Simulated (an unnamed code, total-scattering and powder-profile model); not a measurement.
## What does this PDF say?

The sample is crystalline BaZn6Si. G(r) = 4πr[ρ(r) − ρ₀] is calculated in real space: each pair gives a Gaussian of variance (Ui + Uj)(1 − δ₂/r² + Qbroad²r²) and weight bi bj/⟨b⟩², damped by exp(−(Qdamp r)²/2) and cut at Qmax. Settings: neutron weights, Uiso Ba 0.0092, Zn 0.0113, Si 0.0136 Å², Qmax 40 Å⁻¹, Qdamp 0.017 Å⁻¹, Qbroad 0.02 Å⁻¹, δ₂ 2 Å², r up to 12.0 Å.

r in Å, G in Å⁻²: 1.00 -0.6, 1.20 -0.7, 1.40 -0.8, 1.60 -0.9, 1.80 -1.0, 2.00 -1.1, 2.20 -1.2, 2.40 0.3, 2.60 4.2, 2.80 1.7, 3.00 0.5, 3.20 -1.1, 3.40 -0.4, 3.60 -0.4, 3.80 -0.6, 4.00 -0.9, 4.20 -0.6, 4.40 1.6, 4.60 0.5, 4.80 -1.3, 5.00 0.5, 5.20 2.1, 5.40 -0.5, 5.60 -1.7, 5.80 -1.3, 6.00 -0.6, 6.20 -0.5, 6.40 -0.7, 6.60 0.2, 6.80 3.0, 7.00 0.6, 7.20 -0.9, 7.40 -0.8, 7.60 -0.2, 7.80 -0.8, 8.00 -1.1, 8.20 0.3, 8.40 -0.4, 8.60 -0.3, 8.80 0.5, 9.00 0.6, 9.20 2.8, 9.40 2.2, 9.60 -0.9, 9.80 -1.6, 10.00 -1.2, 10.20 0.8, 10.40 1.1, 10.60 -1.2, 10.80 -1.2, 11.00 0.3, 11.20 0.9, 11.40 0.0, 11.60 0.4, 11.80 2.1, 12.00 1.6

**Question.** Assign the peaks at low r and give the coordination.

| maximum (Å) | G (Å⁻²) | heaviest pairs near it |
| --- | --- | --- |
| 2.62 | 4.2 | Zn–Zn 2.492 to 2.701 Å, 4.7 per Zn on average; Zn–Si 2.569 to 2.579 Å, 1 per Zn on average |
| 3.50 | -0.1 | Ba–Zn 3.474 Å, 6 per Ba on average; Ba–Si 3.372 Å, 2 per Ba on average |

Weights bi bj/⟨b⟩² an atom pair: Ba–Ba 0.88, Ba–Zn 0.98, Ba–Si 0.72, Zn–Zn 1.10, Zn–Si 0.80, Si–Si 0.59.

Further pairs under 3.3 Å, not among the heaviest above: Zn–Zn 2.933 Å, 1.3 per Zn; Zn–Zn 2.982 Å, 0.7 per Zn; Zn–Zn 2.995 Å, 0.7 per Zn.

Some elements scatter nearly alike (Ba and Zn; Ba and Si), so their split among the neighbours comes from the model, not from G(r).

Below the shortest distance G follows −4πρ₀r with ρ₀ = 0.0454 Å⁻³, a slope of -0.570 Å⁻³. The cut at Qmax adds ripples of period 2π/Qmax = 0.16 Å.

The structure:

Space group Amm2 (no. 38), a = 4.3673 Å, b = 5.1934 Å, c = 15.5495 Å.

```
site  atom    x       y       z
  2b    Ba  1/2       0  0.2054
  2a    Zn    0     1/2  0.3771
  2a    Zn    0       0  0.3794
  4d    Zn    0  0.2399  0.0513
  4e    Zn  1/2  0.7456  0.4254
  2b    Si  1/2     1/2  0.0670
```

A made-up structure: cell and coordinates come from a PBE relaxation of a made-up starting structure.

The run (unnamed code, cell relaxation, PBE, BaZn6Si, 8 atoms, k-mesh 6×5×5, cutoff 420 eV) took 90 s on 4 threads of Intel Xeon 6975P-C (Granite Rapids), shared host.

[Logs are printed without paths, hosts, clocks, repeated set-up lines and the standing remarks that a program may print on its own settings, such as how far it seeks lower states.]

[A formula made up here can match a known compound.]
